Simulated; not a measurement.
# Gaps and decay in NaH/NaF stacks, part 2 of 4

Wanted: band edges and complex bands along the stacking of NaH/NaF. The crystals are NaH rock salt(001) and NaF rock salt(001), on a common net of side 3.422 Å (+0.0 % and +3.0 % against typed lattice constants near PBE's). Layer spacings come from each crystal relaxed along the normal on that net, and the joins take the mean spacing. The stacks are then relaxed. The first steps treat the bulk crystals alone.

PBE DFT, plane waves, PAW files (the session's first sound run).

So far, gap on the k-mesh (eV): step 3 (band edges, strain -0.0001, crystal NaH rock salt(001)) 3.76.

## 4. Relaxing along the normal, strain 0.0297, crystal NaF rock salt(001)

System of this step: NaF. Symmetry: I4/mmm, No. 139, tetragonal system. Conventional cell: a = 3.422 Å, b = 3.422 Å, c = 4.602 Å, α = 90.00°, β = 90.00°, γ = 90.00°. Nearest to F lie 6 Na at 2.30 to 2.42 Å. Nearest to Na lie 6 F at 2.30 to 2.42 Å. Farther neighbours and most contacts between anions are not listed.

The crystal is held to the common net and relaxed along the normal.

input.yaml reads:

```yaml
crystal:
  lattice:
    - [3.422, 0.0, 0.0]
    - [0.0, 3.422, 0.0]
    - [0.0, 0.0, 4.6023928327]
  atoms:
    - { symbol: F, position: [0.0, 0.0, 0.0] }
    - { symbol: Na, position: [0.5, 0.5, 0.0] }
    - { symbol: F, position: [0.5, 0.5, 0.5] }
    - { symbol: Na, position: [0.0, 0.0, 0.5] }
kpoints:
  mp_grid: { grid: [8, 8, 6] }
scf:
  occupations: { method: fixed }
  max_iter: 120
hamiltonian:
  xc: pbe
output: {}
relax:
  f_tol: 0.01
  max_steps: 40
  cell: { fix: [a, b, angles] }
```

On the command line:

```sh
$ dft run input.yaml --threads 4 --pin off --max-ram 10240MiB --backend cpu --events-out ev --progress --plain --runs-dir out
```

Numbers of over 12 decimals in the logs are rounded to 6 here.

Output:

```text
[...]
Crystal: 4 atoms, lattice volume = 53.894 Å³
Basis set: ecut = 420 eV, 1051 PW (Γ), exchange–correlation on 48×48×64 points (8 copies of the dense FFT grid, shifted against one another)
Bands: 20, of which v1, the nominal top of the filled ones, is band 16 counted from 1 (15 counted from 0)
Symmetry: 32 space group operations
[...]
k-points: 60 of 384
[...]
SCF iter   1: F=—  HF=-4594.837017 eV  |F-HF|=—  |Δ(HF+E_count)|=         —  Δρ=5.07e-4  dr2=5.49e-5  ethr=1.77e-3  ⟨swp⟩=4.4  Hψ=4689  notcnv=0  defer=107
[...]
SCF iter   6: F=-4594.836276 eV  HF=-4594.836276 eV  |F-HF|=9.82e-11  |Δ(HF+E_count)|=   7.24e-9  Δρ=1.89e-6  dr2=6.17e-10  ethr=7.45e-11  ⟨swp⟩=1.4  Hψ=3600  notcnv=0
SCF 1 converged in 6 iterations: F = -4594.836276 eV  dr2 = 6.17e-10
[...]
relax step   1: F+E_penalty+E_count = -4594.83627606 eV  Δ(F+E_penalty+E_count) = +0.000e0 eV  max|allowed force component| = 1.408e-29 eV/Å  Δτ_max = 0.0000 Å  P = -1.259 GPa  Ω = 53.894 Å³  fix = [a, b, alpha, beta, gamma]  reactions: a -2.282, b -2.282 GPa  (6 SCF iters, dr2 threshold 1.00e-7 eV, accepted)
Crystal: 4 atoms, lattice volume = 54.002 Å³
[...]
SCF iter   1: F=—  HF=-4594.836572 eV  |F-HF|=—  |Δ(HF+E_count)|=         —  Δρ=1.96e-4  dr2=1.68e-5  ethr=4.69e-8  ⟨swp⟩=2.0  Hψ=5440  notcnv=0  defer=48
automatic band count: iteration 1 solves 19 bands in place of 20: the levels show a gap, and the empty bands left out lie too high to hold charge; the band table lists the bands solved (type scf.n_extra_bands for more)
[...]
SCF iter   2: F=—  HF=-4594.836436 eV  |F-HF|=—  |Δ(HF+E_count)|=   1.36e-4  Δρ=1.10e-4  dr2=2.88e-6  ethr=4.69e-8  ⟨swp⟩=2.0  Hψ=2185  notcnv=0  defer=52
[...]
SCF iter   4: F=-4594.836436 eV  HF=-4594.836436 eV  |F-HF|=3.36e-8  |Δ(HF+E_count)|=   4.97e-8  Δρ=1.41e-5  dr2=6.28e-8  ethr=1.25e-9  ⟨swp⟩=4.0  Hψ=3612  notcnv=0
SCF 2 converged in 4 iterations: F = -4594.836436 eV  dr2 = 6.28e-8
relax step   2: F+E_penalty+E_count = -4594.83643568 eV  Δ(F+E_penalty+E_count) = -1.596e-4 eV  max|allowed force component| = 8.604e-30 eV/Å  Δτ_max = 0.0000 Å  P = -1.366 GPa  Ω = 54.002 Å³  energy of the carried Pulay correction = -2.892e-4 eV  fix = [a, b, alpha, beta, gamma]  reactions: a -2.327, b -2.327 GPa  (4 SCF iters, dr2 threshold 4.00e-7 eV, accepted)
Crystal: 4 atoms, lattice volume = 54.259 Å³
Basis set: ecut = 420 eV, 1067 PW (Γ), exchange–correlation on 48×48×64 points (8 copies of the dense FFT grid, shifted against one another)
[...]
SCF iter   4: F=-4594.836199 eV  HF=-4594.836199 eV  |F-HF|=5.62e-8  |Δ(HF+E_count)|=   6.63e-7  Δρ=3.06e-5  dr2=2.61e-7  ethr=1.25e-9  ⟨swp⟩=3.0  Hψ=4142  notcnv=0
SCF 3 converged in 4 iterations: F = -4594.836199 eV  dr2 = 2.61e-7
relax step   3: F+E_penalty+E_count = -4594.83619875 eV  Δ(F+E_penalty+E_count) = +2.369e-4 eV  max|allowed force component| = 3.215e-29 eV/Å  Δτ_max = 0.0000 Å  P = -1.619 GPa  Ω = 54.259 Å³  energy of the carried Pulay correction = -9.812e-4 eV  fix = [a, b, alpha, beta, gamma]  reactions: a -2.438, b -2.438 GPa  (4 SCF iters, dr2 threshold 4.00e-7 eV, accepted)
[...]
relax step   4: F+E_penalty+E_count = -4594.83735675 eV  Δ(F+E_penalty+E_count) = -1.158e-3 eV  max|allowed force component| = 1.311e-29 eV/Å  Δτ_max = 0.0000 Å  P = -1.578 GPa  Ω = 54.259 Å³  fix = [a, b, alpha, beta, gamma]  reactions: a -2.414, b -2.414 GPa  stress off target by 9.17e-2 GPa on what of the cell is left free  SCF on the basis re-selected at this cell (its energy is not comparable with the rows above)  (6 SCF iters)
[...]
relax step   5: F+E_penalty+E_count = -4594.83725374 eV  Δ(F+E_penalty+E_count) = +1.030e-4 eV  max|allowed force component| = 7.001e-30 eV/Å  Δτ_max = 0.0000 Å  P = -1.617 GPa  Ω = 54.303 Å³  energy of the carried Pulay correction = -1.164e-4 eV  fix = [a, b, alpha, beta, gamma]  reactions: a -2.429, b -2.429 GPa  (4 SCF iters, dr2 threshold 2.10e-8 eV, accepted)
[...]
SCF iter   8: F=-4594.837305 eV  HF=-4594.837305 eV  |F-HF|=1.18e-11  |Δ(HF+E_count)|=  1.34e-10  Δρ=3.20e-7  dr2=1.95e-11  ethr=1.00e-12  ⟨swp⟩=3.9  Hψ=3569  notcnv=0
SCF 6 converged in 8 iterations: F = -4594.837305 eV  dr2 = 1.95e-11
relax step   6: F+E_penalty+E_count = -4594.83730513 eV  Δ(F+E_penalty+E_count) = -5.140e-5 eV  max|allowed force component| = 8.474e-30 eV/Å  Δτ_max = 0.0000 Å  P = -1.616 GPa  Ω = 54.303 Å³  fix = [a, b, alpha, beta, gamma]  reactions: a -2.430, b -2.430 GPa  stress off target by 1.17e-2 GPa on what of the cell is left free  SCF on the basis re-selected at this cell (its energy is not comparable with the rows above)  (8 SCF iters)
[...]
SCF converged after 8 iterations
Free energy (F): -4594.837305 eV
[...]
Internal energy: -4594.837305 eV  (E = F + TS)
E sigma→0 (E₀):  -4594.837305 eV
Fermi energy:    0.409232 eV
[...]
--- Stress (GPa, compression-positive) ---
       -2.429500      -0.000000       0.000000
       -0.000000      -2.429500       0.000000
        0.000000       0.000000       0.011653
  P = ⅓ Tr σ = -1.6158 GPa (-16.158 kbar)
--- Relaxed structure (4 steps of the walk, 4 accepted, 2 SCFs on fresh bases) ---
[...]
cell:  # Å, volume = 54.3033 Å³
    - [3.422, 0, 0.0]
    - [0, 3.422, 0.0]
    - [0.0, 0.0, 4.637308]
  atoms:
    - { symbol: F, position: [0, 0, 0.0] }
    - { symbol: Na, position: [0.5, 0.5, 0.0] }
    - { symbol: F, position: [0.5, 0.5, 0.500000] }
    - { symbol: Na, position: [0, 0, 0.500000] }
```

Wall time 4.5 s (4 threads of Arm Neoverse V1, shared host); peak memory 0.35 GiB.

Step by step:

```tsv
step	energy less that of the first step (eV)	largest force component (eV/Å)	pressure (GPa)	volume (Å³)
1	0.0000	0.0000	-1.26	53.89
2	-0.0002	0.0000	-1.37	54.00
3	0.0001	0.0000	-1.62	54.26
4*	-0.0011	0.0000	-1.58	54.26
5	-0.0010	0.0000	-1.62	54.30
6*	-0.0010	0.0000	-1.62	54.30
```

Relaxation steps marked * repeat the geometry before them on a plane-wave basis chosen anew for their cell, so energy and pressure can jump there.

Forces are held to the 32 operations that the run works with; a distortion that breaks them can't arise in this run.

```tsv
conventional cell, symmetrised	before	after	change
a (Å)	3.422	3.422	+0.0 %
b (Å)	3.422	3.422	+0.0 %
c (Å)	4.602	4.637	+0.8 %
volume (Å³/atom)	13.47	13.58	+0.8 %
```

Final coordinates:

```xyz
4
Lattice="3.4220 0.0000 0.0000 0.0000 3.4220 0.0000 0.0000 0.0000 4.6373" Properties=species:S:1:pos:R:3 pbc="T T T"
F     0.0000    0.0000    0.0000
Na    1.7110    1.7110    0.0000
F     1.7110    1.7110    2.3187
Na    0.0000    0.0000    2.3187
```

This step gave:

| Quantity | Value |
| --- | --- |
| free energy | -4594.8373 eV |
| Fermi energy | 0.4092 eV |
| pressure | -1.616 GPa |

## 5. Band edges, strain 0.0297, crystal NaF rock salt(001)

The band edges of the next crystal.

Edit input.yaml of step 4 so:

```diff
@@ -4,3 +4,3 @@
     - [0.0, 3.422, 0.0]
-    - [0.0, 0.0, 4.6023928327]
+    - [0.0, 0.0, 4.6373077208]
   atoms:
@@ -12,2 +12,3 @@
   mp_grid: { grid: [8, 8, 6] }
+  band_path: { path: [VBM, CBM], npoints: 24 }
 scf:
@@ -17,6 +18,7 @@
   xc: pbe
-output: {}
-relax:
-  f_tol: 0.01
-  max_steps: 40
-  cell: { fix: [a, b, angles] }
+output:
+  eigenvalues: true
+checkpoint:
+  write: NaF.run
+  compress: false
+  write_wavefunctions: false
```

Output:

```text
[...]
Crystal: 4 atoms, lattice volume = 54.303 Å³
Basis set: ecut = 420 eV, 1067 PW (Γ)
Bands: 20, of which v1, the nominal top of the filled ones, is band 16 counted from 1 (15 counted from 0)
Symmetry: 32 space group operations
[...]
k-points: 60 of 384
[...]
SCF iter   1: F=—  HF=-4594.838093 eV  |F-HF|=—  |Δ(HF+E_count)|=         —  Δρ=4.99e-4  dr2=5.49e-5  ethr=1.77e-3  ⟨swp⟩=4.4  Hψ=4684  notcnv=0  defer=107
[...]
SCF iter   6: F=-4594.837468 eV  HF=-4594.837468 eV  |F-HF|=4.30e-10  |Δ(HF+E_count)|=   2.59e-9  Δρ=1.02e-6  dr2=1.93e-10  ethr=4.56e-11  ⟨swp⟩=4.1  Hψ=4659  notcnv=0
SCF 1 converged in 6 iterations: F = -4594.837468 eV  dr2 = 1.93e-10
[...]
SCF converged after 6 iterations
Free energy (F): -4594.837468 eV
[...]
Internal energy: -4594.837468 eV  (E = F + TS)
E sigma→0 (E₀):  -4594.837468 eV
Fermi energy:    0.409020 eV
[...]
--- Band table (eV; the first three rows and the last of 60) ---
  k-point 0: bands = [... 12 lower, 0.0020, 0.3949, 0.4090, 0.4090, 6.2695, 13.1566, 13.2336, 13.3285]
  k-point 1: bands = [... 12 lower, 0.0270, 0.2421, 0.3790, 0.3790, 6.5920, 11.6049, 13.3473, 15.0810]
  k-point 2: bands = [... 12 lower, 0.0957, 0.0957, 0.2992, 0.2992, 7.4457, 10.0484, 13.9181, 16.1709]
  k-point 59: bands = [... 12 lower, -0.3585, -0.3585, -0.1420, -0.1420, 12.9746, 12.9746, 12.9746, 12.9746]
```

The job ended after 1.7 s (4 threads; peak memory 0.32 GiB).

Numbers from this step:

```
free energy         : -4594.8375 eV
Fermi energy        : 0.4090 eV
gap on the k-mesh   : 5.860 eV
gap on path         : 5.860 eV, by band count; negative where bands overlap
edge places on path : 0, 0 1/A along the path
```

Levels at VBM (eV): -1.11, -0.41, -0.41, -0.01, 0.00, 0.00, 5.86.

The searched edges give 5.86 eV, as on the mesh.

## 6. Relaxation, stack NaH 1 / NaF 3, atomic layers of each crystal 1×3

System of this step: NaH (1) / NaF (3). The cell holds 8 atoms: 1 H, 4 Na and 3 F. Cell: a = 3.422 Å, b = 3.422 Å, c = 9.372 Å, α = 90.0°, β = 90.0°, γ = 90.0°. Regions: 0: NaH, 2 atoms (1 H and 1 Na); 1: NaF, 6 atoms (3 F and 3 Na). The structure's axis is c.

The stack is relaxed at a fixed cell, since the spacings at the joins were only estimated. The total length stays as laid.

input.yaml reads:

```yaml
crystal:
  lattice:
    - [3.422, 0.0, 0.0]
    - [0.0, 3.422, 0.0]
    - [0.0, 0.0, 9.3720997302]
  atoms:
    - { symbol: H, position: [0.0, 0.0, 0.0] }
    - { symbol: Na, position: [0.5, 0.5, 0.0] }
    - { symbol: F, position: [0.5, 0.5, 0.2526003855] }
    - { symbol: Na, position: [0.0, 0.0, 0.2526003855] }
    - { symbol: F, position: [0.0, 0.0, 0.5] }
    - { symbol: Na, position: [0.5, 0.5, 0.5] }
    - { symbol: F, position: [0.5, 0.5, 0.7473996145] }
    - { symbol: Na, position: [0.0, 0.0, 0.7473996145] }
kpoints:
  mp_grid: { grid: [8, 8, 4] }
scf:
  occupations: { method: fixed }
  max_iter: 120
hamiltonian:
  xc: pbe
output:
  eigenvalues: false
  forces: true
relax:
  f_tol: 0.02
  max_steps: 40
```

Output:

```text
settings of this run that can trade accuracy for cost: output.eigenvalues: false. Do not mix this run's numbers with those of runs without the same settings; the input reference describes each key
[...]
Crystal: 8 atoms, lattice volume = 109.748 Å³
Basis set: ecut = 420 eV, 2163 PW (Γ), exchange–correlation on 48×48×128 points (8 copies of the dense FFT grid, shifted against one another)
Bands: 37, of which v1, the nominal top of the filled ones, is band 29 counted from 1 (28 counted from 0)
Symmetry: 16 space group operations
[...]
k-points: 45 of 256
[...]
SCF iter   1: F=—  HF=-8394.919225 eV  |F-HF|=—  |Δ(HF+E_count)|=         —  Δρ=7.73e-4  dr2=1.55e-3  ethr=1.77e-3  ⟨swp⟩=4.9  Hψ=5593  notcnv=0  defer=269
[...]
SCF iter   6: F=-8394.916889 eV  HF=-8394.916889 eV  |F-HF|=7.74e-8  |Δ(HF+E_count)|=   2.21e-7  Δρ=1.37e-5  dr2=1.30e-7  ethr=1.59e-9  ⟨swp⟩=2.0  Hψ=4618  notcnv=0
SCF 1 converged in 6 iterations: F = -8394.916889 eV  dr2 = 1.30e-7
[...]
relax step   1: F+E_penalty+E_count = -8394.91688897 eV  Δ(F+E_penalty+E_count) = +0.000e0 eV  max|allowed force component| = 4.540e-2 eV/Å  Δτ_max = 0.0000 Å  (6 SCF iters, dr2 threshold 1.00e-5 eV, accepted)
[...]
SCF iter   4: F=-8394.917166 eV  HF=-8394.917166 eV  |F-HF|=6.76e-8  |Δ(HF+E_count)|=   4.47e-7  Δρ=1.09e-5  dr2=6.81e-8  ethr=1.72e-10  ⟨swp⟩=4.0  Hψ=5580  notcnv=0
SCF 2 converged in 4 iterations: F = -8394.917166 eV  dr2 = 6.81e-8
relax step   2: F+E_penalty+E_count = -8394.91716554 eV  Δ(F+E_penalty+E_count) = -2.766e-4 eV  max|allowed force component| = 1.943e-2 eV/Å  Δτ_max = 0.0042 Å  (4 SCF iters, accepted)
SCF converged after 4 iterations
Free energy (F): -8394.917166 eV
[...]
Internal energy: -8394.917166 eV  (E = F + TS)
E sigma→0 (E₀):  -8394.917166 eV
Fermi energy:    2.461839 eV
[...]
--- Forces (eV/Å), atoms counted from 1 ---
  atom   1  H     -0.00000000     0.00000000     0.00000000
  atom   2  Na     0.00000000     0.00000000     0.00000000
  atom   3  F     -0.00000000     0.00000000    -0.01942579
  atom   4  Na     0.00000000     0.00000000    -0.00432331
  atom   5  F     -0.00000000     0.00000000     0.00000000
  atom   6  Na     0.00000000     0.00000000     0.00000000
  atom   7  F      0.00000000     0.00000000     0.01942579
  atom   8  Na     0.00000000     0.00000000     0.00432331
  max |Σ_I F_I| component: 1.73e-18 eV/Å
--- Relaxed structure (2 steps of the walk, 2 accepted, 0 SCFs on fresh bases) ---
  F+E_penalty+E_count = -8394.91716554 eV   max|allowed force component| = 1.943e-2 eV/Å
  atoms:
    - { symbol: H, position: [0, 0, 0] }
    - { symbol: Na, position: [0.5, 0.5, 0] }
    - { symbol: F, position: [0.5, 0.5, 0.252157] }
    - { symbol: Na, position: [0, 0, 0.252705] }
    - { symbol: F, position: [0, 0, 0.500000] }
    - { symbol: Na, position: [0.5, 0.5, 0.500000] }
    - { symbol: F, position: [0.5, 0.5, 0.747843] }
    - { symbol: Na, position: [0, 0, 0.747295] }
[...]
```

The job ended after 3.1 s (4 threads; peak memory 0.47 GiB).

Hardly anything moved in the relaxation; the energy changed by under 0.2 meV an atom.

Numbers from this step:

- free energy: -8394.9172 eV
- Fermi energy: 2.462 eV

The largest force component on a free atom ends at 0.019 eV/Å.

## 7. Band edges of the superlattice, atomic layers of each crystal 1×3, k-mesh 8×8×4

The band edges of this cell are searched, off the mesh as well. The next step's energy window follows from its gap.

input.yaml reads:

```yaml
crystal:
  lattice:
    - [3.422, 0.0, 0.0]
    - [0.0, 3.422, 0.0]
    - [0.0, 0.0, 9.3720997302]
  atoms:
    - { symbol: H, position: [0.0, 0.0, 0.0] }
    - { symbol: Na, position: [0.5, 0.5, 0.0] }
    - { symbol: F, position: [0.5, 0.5, 0.2521574449] }
    - { symbol: Na, position: [0.0, 0.0, 0.2527054433] }
    - { symbol: F, position: [0.0, 0.0, 0.5] }
    - { symbol: Na, position: [0.5, 0.5, 0.5] }
    - { symbol: F, position: [0.5, 0.5, 0.7478425551] }
    - { symbol: Na, position: [0.0, 0.0, 0.7472945567] }
kpoints:
  mp_grid: { grid: [8, 8, 4] }
  band_path: { path: [VBM, CBM], npoints: 24 }
scf:
  occupations: { method: fixed }
  max_iter: 120
hamiltonian:
  xc: pbe
output:
  eigenvalues: true
  write_potential: true
  write_density: true
  volumetric_format: npy
  elf: true
```

Output:

```text
[...]
Crystal: 8 atoms, lattice volume = 109.748 Å³
Basis set: ecut = 420 eV, 2163 PW (Γ)
Bands: 37, of which v1, the nominal top of the filled ones, is band 29 counted from 1 (28 counted from 0)
Symmetry: 16 space group operations
[...]
k-points: 45 of 256
[...]
SCF iter   1: F=—  HF=-8394.919626 eV  |F-HF|=—  |Δ(HF+E_count)|=         —  Δρ=7.85e-4  dr2=1.62e-3  ethr=1.77e-3  ⟨swp⟩=4.9  Hψ=5588  notcnv=0  defer=269
[...]
SCF iter   7: F=-8394.917022 eV  HF=-8394.917022 eV  |F-HF|=2.70e-8  |Δ(HF+E_count)|=   2.25e-9  Δρ=7.56e-6  dr2=3.73e-8  ethr=1.72e-10  ⟨swp⟩=8.0  Hψ=5663  notcnv=0
SCF 1 converged in 7 iterations: F = -8394.917022 eV  dr2 = 3.73e-8
[...]
SCF converged after 7 iterations
Free energy (F): -8394.917022 eV
[...]
Internal energy: -8394.917022 eV  (E = F + TS)
E sigma→0 (E₀):  -8394.917022 eV
Fermi energy:    2.461918 eV
[...]
--- Band table (eV; the first three rows and the last of 45) ---
  k-point 0: bands = [... 25 lower, -0.3886, -0.2544, -0.2544, 0.6973, 6.5225, 6.7930, 10.7089, 11.1775, ... 4 higher]
  k-point 1: bands = [... 25 lower, -0.3879, -0.2547, -0.2547, 0.7600, 6.0538, 7.5247, 9.7079, 12.0693, ... 4 higher]
  k-point 2: bands = [... 25 lower, -0.3873, -0.2549, -0.2549, 0.8176, 5.8415, 8.4528, 8.6625, 12.5511, ... 4 higher]
  k-point 44: bands = [... 25 lower, -0.6466, -0.6431, -0.6328, 2.4619, 8.7732, 8.7732, 11.5174, 12.1130, ... 4 higher]
```

Run time: 6.3 s. Hardware: 4 threads; peak memory 0.43 GiB; 22 s of CPU time.

This step gave:

| Quantity | Value |
| --- | --- |
| free energy | -8394.9170 eV |
| gap on the k-mesh | 3.380 eV |
| gap on path | 3.380 eV, by band count; negative where bands overlap |
| edge places on path | 0, 1.298 1/A along the path |

Electronic bands along the path, in eV, zero at the Fermi level (highest filled level under fixed occupations); v1 is the highest filled band, c1 the lowest empty one:

```tsv
point	v4	v3	v2	v1	c1	c2	c3	c4
VBM	-3.11	-3.11	-3.09	0.00	6.31	6.31	9.06	9.65
halfway	-2.94	-2.92	-2.88	-0.88	5.49	6.52	7.39	7.56
CBM	-2.85	-2.72	-2.72	-1.64	3.38	5.99	6.20	10.09
```

Electrostatic potential energy in the ca plane at fractional y = 0.000, with atoms of H and Na and F within 0.2 Å of it. With pseudopotentials it is smooth inside the atoms' cores, unlike the true potential.

Ten even steps from '_' (-49 eV) to '@' (7 eV), each cell a mean:
```
++%%@@@@%%==____++@@@@##::..==@@@@%%--____**@@@@@@##
@@@@@@@@@@%%****%%@@@@@@%%##@@@@@@@@##**##%%@@@@@@@@
@@@@@@@@@@@@@@@@@@@@@@@@@@@@@@@@@@@@@@@@@@@@@@@@@@@@
@@@@@@@@@@@@@@@@@@@@@@@@@@@@@@@@@@@@@@@@@@@@@@@@@@@@
@@@@@@@@@@@@@@@@@@@@@@@@@@@@@@@@@@@@@@@@@@@@@@@@@@@@
@@@@@@@@@@@@@@@@@@@@@@@@@@@@@@@@@@@@@@@@@@@@@@@@@@@@
@@@@@@@@@@%%%%%%@@@@@@@@@@@@@@@@@@@@%%%%%%@@@@@@@@@@
%%@@@@@@%%**::--##@@@@@@++--**@@@@%%++::--%%@@@@@@@@
..%%@@@@%%::____==%%@@**....--@@@@##..____**@@@@@@++
```
Columns run along c (9.4 Å; values clipped at the 3rd and 97th percentile), rows up along a (3.4 Å). Atoms in or near the plane, at fractional coordinates: H at (0.00, 0.00), Na at (0.25, 0.00), F at (0.50, 0.00), Na at (0.75, 0.00).

ELF in the ca plane at fractional y = 0.000, with atoms of H and Na and F within 0.2 Å of it. It is the smooth field of the valence electrons, not physical close to the nuclei.

Ten even steps from '0' (0.07 × 1e-1) to '9' (9.95 × 1e-1), each cell a mean:
```
99811545403776761254540599
99810354202677750035410499
87400000000345420000000268
11000000000000000000000011
00000000000000000000000000
54200000000122200000000135
99710122001566630012200389
99810555303787761155530599
99812523503765771252450599
```
Columns run along c (9.4 Å), rows up along a (3.4 Å). Atoms in or near the plane, at fractional coordinates: H at (0.00, 0.00), Na at (0.25, 0.00), F at (0.50, 0.00), Na at (0.75, 0.00).

Valence density in the ca plane at fractional y = 0.000, with atoms of H and Na and F within 0.2 Å of it. It is the smooth field of the valence electrons, not physical close to the nuclei.

Ten steps, logarithmic in the rise over the least value, from '0' (0 e/Å³) to '9' (17 e/Å³), each cell a mean:
```
32101698511478631279841013
11000244100244310024310011
00000000000011100000000000
00000000000000000000000000
00000000000000000000000000
00000000000000000000000000
11000111000123210011100001
22101476301366520157620012
43102799612589731389951123
```
Columns run along c (9.4 Å), rows up along a (3.4 Å). Atoms in or near the plane, at fractional coordinates: H at (0.00, 0.00), Na at (0.25, 0.00), F at (0.50, 0.00), Na at (0.75, 0.00).

The searched edges give 3.38 eV, as on the mesh.

(Part 2 of 4 ends here.)

[Logs are printed without paths, hosts, clocks, repeated set-up lines and the standing remarks that a program may print on its own settings, such as how far it seeks lower states.]

[Hosts, paths, dates, database ids (printed as entryN), source tags and the programs' standing remarks are cut or masked in the printed files.]
